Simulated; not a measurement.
# Simulated STM of Co monolayer on Al(111), started ferromagnetic, part 3 of 3

Aim: Tersoff-Hamann images and vacuum spectra of Co monolayer on Al(111), started ferromagnetic.

Plane-wave DFT, PBE, built-in PAW (the session's first sound run).

So far, work function, upper face (eV): step 2 (relaxation) 4.55.

## (3) Images and spectra (continued)

Level of this step: plane-wave DFT, PBE, built-in PAW; Tersoff-Hamann images.

Band density in the ca plane at fractional y = 0.000, with atoms of Al and Co within 0.2 Å of it.

Ten steps, logarithmic in the rise over the least value, from '0' (0.0 Å⁻³) to '9' (2.2 Å⁻³), each cell a mean:
```
00001000000000000000001488621000000000000000
00000000000000000000001233310000000000000000
00000000000000000000000111110000000000000000
00000000000000000000000001100000000000000000
00000000000000000000000111110000000000000000
00000000000000000000001344320000000000000000
00001000000000000000001488621000000000000000
00001000000000000000001599621000000000000000
00000000000000000000001466420000000000000000
00000000000000000000001122210000000000000000
00000000000000000000000001100000000000000000
00000000000000000000000001100000000000000000
00000000000000000000001222210000000000000000
00000000000000000000001466520000000000000000
00001000000000000000001599621000000000000000
```
Columns run along c (16.0 Å, from fractional 0.32 to 0.92 of the cell), rows up along a (5.7 Å). Atoms in or near the plane, at fractional coordinates: Al at (0.41, 0.00), Al at (0.41, 0.50), Co at (0.65, 0.00), Co at (0.65, 0.50).

By hand: a state at energy E under a flat barrier decays with κ = 0.512 √(barrier in eV) Å⁻¹. For the window at +0.05 V the mean barrier is 4.54 − (+0.03) = 4.51 eV, so κ = 1.09 Å⁻¹ for states at the zone centre; the fit gives 1.17 Å⁻¹. It is larger, as for states with momentum along the surface, which decay faster.

Over the biases and setpoints the corrugation runs from 0.0093 to 0.17 Å.

## (4) Varying the input

A run with a changed input: it repeats the earlier run that gave the images with kpoints.mp_grid.grid from [12, 24, 1] to [3, 6, 1]; its output block differs too.

The input, input.yaml:

```yaml
crystal:
  lattice:
    - [5.7275649276, 0.0, 0.0]
    - [1.4318912319, 2.4801083646, 0.0]
    - [0.0, 0.0, 26.3530743609]
  atoms:
    - { symbol: Al, position: [0.33333333, 0.66666667, 0.3225430128] }
    - { symbol: Al, position: [0.83333333, 0.66666667, 0.3225430128] }
    - { symbol: Al, position: [0.0, 0.0, 0.4112715064] }
    - { symbol: Al, position: [0.5, 0.0, 0.4112715064] }
    - { symbol: Al, position: [0.1668529346, 0.3342489071, 0.4982675343] }
    - { symbol: Al, position: [0.6668529346, 0.3342489071, 0.4982675343] }
    - { symbol: Al, position: [0.3341473211, 0.6670969423, 0.5870317834] }
    - { symbol: Al, position: [0.8341473211, 0.6670969423, 0.5870317834] }
    - { symbol: Co, position: [0.0009718135, 0.0001958248, 0.6532648246], spin: 3.0 }
    - { symbol: Co, position: [0.5009718135, 0.0001958248, 0.6532648246], spin: 3.0 }
magnetization:
  spin_polarized: true
kpoints:
  mp_grid: { grid: [3, 6, 1] }
hamiltonian:
  xc: pbe
scf:
  occupations: { method: fermi_dirac, width: 0.05 }
  convergence: { dr2_threshold: 1.0e-09 }
  n_extra_bands: 22
efield:
  axis: 3
  dipole_correction: true
  ramp_position: 0.97
  ramp_width: 0.06
output:
  band_densities: [{ e_range: [-0.4, 0] }, { e_range: [0, 0.4] }]
  write_potential: true
  write_density: true
  volumetric_format: npy
```

Started as:

```console
dft run input.yaml --threads 2 --pin off --max-ram 3072MiB --backend cpu --events-out ev --progress --plain --runs-dir out
```

Numbers of over 12 decimals in the logs are rounded to 6 here.

What it wrote:

```text
[...]
Crystal: 10 atoms, lattice volume = 374.345 Å³
Basis set: ecut = 420 eV, 7333 PW (Γ)
Bands: 51, of which v1, the nominal top of the filled ones, is band 29 counted from 1 (28 counted from 0)
Symmetry: 2 space group operations
k-points: 10 of 18 (time reversal used)
[...]
Starting moments: Σ|m| = 6 μB on 2 of 10 sites
[...]
SCF iter   1: F=—  HF=-14550.082333 eV  |F-HF|=—  |Δ(HF+E_count)|=         —  Δρ=4.98e-2 (↑4.65e-2 ↓4.98e-2)  dr2=2.19e1  dr2_m=7.45e0  M=2.511 μB ∫|m|=3.232 μB  β_m=0.52  ethr=3.10e-3  p=-0.000 e·Å  D=-1.38e-7 V/Å  ΔV_dip=0.00 eV  dr2_dipole=5.86e0  V_vac-E_F(+/−)=6.70/6.70 eV  ⟨swp⟩=9.5  Hψ=5934  notcnv=0  defer=71
[...]
SCF iter  17: F=-14549.921335 eV  HF=-14549.921335 eV  |F-HF|=1.02e-10  |Δ(HF+E_count)|=  5.09e-11  Δρ=8.38e-8 (↑6.66e-8 ↓8.38e-8)  dr2=1.11e-10  dr2_m=5.40e-13  M=2.087 μB ∫|m|=2.836 μB  ethr=1.00e-12  p=-0.046 e·Å  D=-2.23e-2 V/Å  ΔV_dip=0.59 eV  dr2_dipole=1.86e-11  V_vac-E_F(+/−)=4.44/3.85 eV  ⟨swp⟩=17.9  Hψ=5826  notcnv=0
SCF 1 converged in 17 iterations: F = -14549.921335 eV  dr2 = 1.11e-10
[...]
SCF converged after 17 iterations
Magnetization: 2.0869 μB (30.0435 up, 27.9565 down)
Absolute magnetization: 2.8401 μB (∫|ρ↑−ρ↓|, with the PAW one-centre terms)
[...]
Per-site moments (μB) at R_I (Å): [(4.942096548802878e-5, 1.181310), (4.942096548804807e-5, 1.181310), (0.000242553, 1.165437), (0.000242553, 1.165437), (0.00240674, 1.165437), (0.00240674, 1.165437), (-0.029689, 0.991523), (-0.029689, 0.991523), (1.159437, 0.991523), (1.159437, 0.991523)]
Free energy (F): -14549.921335 eV
[...]
Internal energy: -14549.877238 eV  (E = F + TS)
E sigma→0 (E₀):  -14549.899287 eV
Entropy (-TS):   -0.044097 eV (-4.410 meV/atom)
Fermi energy:    1.471611 eV
Dipole field:    D = -0.022334 V/Å  (p = -0.046204 e·Å, saw-weighted, corrected)
Work function:   Φ+ = 4.4403 eV   Φ− = 3.8517 eV
[...]
--- Band table (eV; the first three rows and the last of 20) ---
  k-point 0 ↑: bands = [... 25 lower, 0.3085, 0.3718, 0.5364, 0.5365, 0.8342, 1.2524, 1.6771, 1.7577, ... 18 higher]
  k-point 1 ↑: bands = [... 25 lower, 0.0845, 0.4072, 0.4755, 0.8768, 1.0385, 1.8812, 2.0302, 2.4971, ... 18 higher]
  k-point 2 ↑: bands = [... 25 lower, 0.3061, 0.4061, 0.5553, 0.9169, 1.0381, 1.8812, 1.9731, 2.0314, ... 18 higher]
  k-point 9 ↓: bands = [... 25 lower, 1.1402, 1.8438, 1.8438, 2.1482, 2.1483, 3.5198, 3.5203, 3.9920, ... 18 higher]
--- Band densities, each state counted as filled ---
  window                                       electrons  max residual (eV)  cut levels
  e_range: [-0.4, 0]                 0.277778 + 1.333333             2.7e-6           0
  e_range: [0, 0.4]                  0.555556 + 2.000000             9.3e-6           0
```

The job ended after 65 s (2 threads of Arm Neoverse N1, shared host; peak memory 0.81 GiB; 2.1 min of CPU time).

| quantity | this run | earlier run | difference |
| --- | --- | --- | --- |
| work function, upper face (eV) | 4.440 | 4.538 | -0.098 |
| work function, lower face (eV) | 3.852 | 3.973 | -0.12 |
| dipole along the normal (e·Å) | -0.04620 | -0.04437 | -0.0018 |
| total moment (μB) | 2.087 | 2.300 | -0.21 |
| decay constant at -0.4 V (Å⁻¹) | 1.086 | 1.137 | -0.051 |
| corrugation at -0.4 V, setpoint from 2.5 Å (Å) | 0.08347 | 0.04882 | 0.035 |
| corrugation at -0.4 V, setpoint from 2.5 Å, polarised tip (Å) | 0.1837 | 0.05076 | 0.13 |
| decay constant at +0.4 V (Å⁻¹) | 1.033 | 1.106 | -0.073 |
| corrugation at +0.4 V, setpoint from 2.5 Å (Å) | 0.1099 | 0.1390 | -0.029 |

What moves beyond 0.01 in its unit (for the dipole 0.5 % and 5e-5 e·Å, for corrugations under 0.1 Å a tenth of their size): corrugation at -0.4 V, setpoint from 2.5 Å, polarised tip (+0.133 Å), work function, lower face (-0.121 eV), total moment (-0.214 μB), work function, upper face (-0.0975 eV) and dipole along the normal (-0.00183 e·Å), among others.

The change shows in the results, which are not taken further.

## (5) The same run with other settings

An input spoilt on purpose, to show how the run answers: it repeats the earlier run that gave the images with crystal.atoms[0].symbol from Al to ALx, and scf.max_iter set to 60; its output block differs too.

Changes to input.yaml since step 4:

```diff
@@ -6,3 +6,3 @@
   atoms:
-    - { symbol: Al, position: [0.33333333, 0.66666667, 0.3225430128] }
+    - { symbol: ALx, position: [0.33333333, 0.66666667, 0.3225430128] }
     - { symbol: Al, position: [0.83333333, 0.66666667, 0.3225430128] }
@@ -19,3 +19,3 @@
 kpoints:
-  mp_grid: { grid: [3, 6, 1] }
+  mp_grid: { grid: [12, 24, 1] }
 hamiltonian:
@@ -26,2 +26,3 @@
   n_extra_bands: 22
+  max_iter: 60
 efield:
```

What it wrote:

```text
Error: YAML parse error: error: line 7 column 17: `ALx` is not an element symbol (H … Og, case-exact)
 --> <input>:7:17
  |
5 |     - [0.0, 0.0, 26.3530743609]
6 |   atoms:
7 |     - { symbol: ALx, position: [0.33333333, 0.66666667, 0.3225430128] }
  |                 ^ `ALx` is not an element symbol (H … Og, case-exact)
8 |     - { symbol: Al, position: [0.83333333, 0.66666667, 0.3225430128] }
9 |     - { symbol: Al, position: [0.0, 0.0, 0.4112715064] }
  |
```

Run time: 0.04 s. Hardware: 2 threads; peak memory 0.02 GiB.

The program refused the input before any cycle.

The program's message: “Error: YAML parse error: error: line 7 column 17: `ALx` is not an element symbol (H … Og, case-exact)”

The fault put into the input: an unknown element.

## (6) What came out

| Quantity | Value |
| --- | --- |
| work function | 4.54 eV |
| filled states, sample bias -0.05 V, setpoint the mean density at 2.5 Å | corrugation 0.17 Å, highest over Co |
| filled states, sample bias -0.05 V, setpoint the mean density at 4 Å | corrugation 0.024 Å, highest over Co |
| filled states, sample bias -0.4 V, setpoint the mean density at 2.5 Å | corrugation 0.049 Å, highest over Al |
| filled states, sample bias -0.4 V, setpoint the mean density at 4 Å | corrugation 0.014 Å, highest over Al |
| filled states, sample bias -1.2 V, setpoint the mean density at 2.5 Å | corrugation 0.013 Å, highest over Al |
| filled states, sample bias -1.2 V, setpoint the mean density at 4 Å | corrugation 0.012 Å, highest over Al |
| empty states, sample bias +0.05 V, setpoint the mean density at 2.5 Å | corrugation 0.071 Å, highest over Co |
| empty states, sample bias +0.05 V, setpoint the mean density at 4 Å | corrugation 0.0093 Å, too flat to name a site |
| empty states, sample bias +0.4 V, setpoint the mean density at 2.5 Å | corrugation 0.14 Å, highest over Co |
| empty states, sample bias +0.4 V, setpoint the mean density at 4 Å | corrugation 0.018 Å, highest over Co |
| empty states, sample bias +1.2 V, setpoint the mean density at 2.5 Å | corrugation 0.12 Å, highest over Co |
| empty states, sample bias +1.2 V, setpoint the mean density at 4 Å | corrugation 0.013 Å, highest over Co |

In words: The bright spots lie over Co or, by bias and height, over Al in the filled states and over Co in the empty states, with corrugations from 0.0093 to 0.17 Å. Between 3 and 5 Å the density falls as exp(−2κz) with κ from 1.00 to 1.19 Å⁻¹, so the current drops by a factor of 7.5 to 11 per ångström. A spin-polarised tip changes the corrugation; over all biases run the largest change is from 0.17 to 0.11 Å. Windows of 0.1 eV or less hold few states of the mesh, so their images are sensitive to sampling. The Tersoff-Hamann model takes an s-wave tip and leaves out forces between tip and sample. Images nearer than 3 Å are at the edge of what it can describe. The in-plane cell was held at the value typed in, not relaxed. The magnetic order is the one reached from the typed start; other orders were not compared.

[Logs are printed without paths, hosts, clocks, repeated set-up lines and the standing remarks that a program may print on its own settings, such as how far it seeks lower states.]

[Hosts, paths, dates, database ids (printed as entryN), source tags and the programs' standing remarks are cut or masked in the printed files.]
